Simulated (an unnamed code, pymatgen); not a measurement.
## An unknown phase: cell and symmetry from its lines

A single-phase powder gives the lines below with neutrons of λ = 2.0775 Å. It contains I, Zn and H. Its calculated density is 5.11 g/cm³.

The pattern is calculated, not measured: kinematic powder neutron diffraction, constant wavelength, bound coherent scattering lengths of natural elements, Lorentz factor 1/(sin² θ cos θ), nuclear scattering alone (pymatgen; isotropic B of 0.84 Å² (I), 1.12 Å² (Zn) and 2.08 Å² (H)). Listed are lines of intensity 0.5 or more between 5° and 80°.

```csv
2θ (°),d (Å),I
24.488,4.8980,38.9
35.963,3.3648,6.1
37.098,3.2653,1.9
42.104,2.8917,67.2
48.412,2.5334,100.0
50.113,2.4527,45.1
50.194,2.4490,4.0
50.987,2.4134,82.8
62.524,2.0016,14.9
64.036,1.9592,26.7
70.881,1.7914,13.9
72.304,1.7608,3.6
74.355,1.7190,2.9
76.256,1.6824,18.2
79.022,1.6327,10.6
```

Find the lattice, the cell and the symmetry.

A cell with tetragonal axes accounts for every line: 1/d² = (h² + k²)/a² + l²/c². Least squares over the listed lines gives 1/a² = 0.077904 and 1/c² = 0.010421 Å⁻².

| 2θ (°) | 1/d² obs | hkl | 1/d² calc |
| --- | --- | --- | --- |
| 24.488 | 0.04168 | 002 | 0.04168 |
| 35.963 | 0.08832 | 101 | 0.08832 |
| 37.098 | 0.09379 | 003 | 0.09379 |
| 42.104 | 0.11959 | 102 | 0.11959 |
| 48.412 | 0.15581 | 110 | 0.15581 |
| 50.113 | 0.16623 | 111 | 0.16623 |
| 50.194 | 0.16673 | 004 | 0.16673 |
| 50.987 | 0.17169 | 103 | 0.17169 |
| 62.524 | 0.24959 | 113 | 0.24959 |
| 64.036 | 0.26052 | 005 | 0.26052 |
| 70.881 | 0.31162 | 200 | 0.31161 |
| 72.304 | 0.32254 | 114 | 0.32254 |
| 74.355 | 0.33843 | 105 | 0.33842 |
| 76.256 | 0.35330 | 202 | 0.35330 |
| 79.022 | 0.37515 | 006 | 0.37515 |

Cell: a = 3.5828 Å, c = 9.7960 Å; volume 125.7 Å³.

In the true structure no condition holds for general hkl: the lattice is primitive. Further conditions: hk0: h+k=2n (conditions on zones mark glide planes, those on rows screw axes). Absences alone leave P4/n and P4/nmm; intensities must choose among them.

The cell's mass is ρV/1.6605 = 387 u, which 2 × ZnHI (193.32 u each) matches.

Structure used (ZnHI, P4/nmm (no. 129, origin choice 1)):

```
site  atom    x    y       z
  2c     I  1/2    0  0.2819
  2c    Zn  1/2    0  0.9020
  2a     H  1/2  1/2       0
```

A made-up structure: cell and coordinates come from a PBE relaxation of a made-up starting structure.

Run times and hardware (ZnHI), all on 4 threads of Arm Neoverse V2, shared host:

| program | run | level | atoms | k-mesh | cutoff | wall time |
| --- | --- | --- | --- | --- | --- | --- |
| pymatgen | neutron powder pattern | – | – | – | – | 1.2 s |
| unnamed code | cell relaxation | PBE | 6 | 7×7×3 | 420 eV | 18 s |

[Logs are printed without paths, hosts, clocks, repeated set-up lines and the standing remarks that a program may print on its own settings, such as how far it seeks lower states.]

[A formula made up here can match a known compound.]
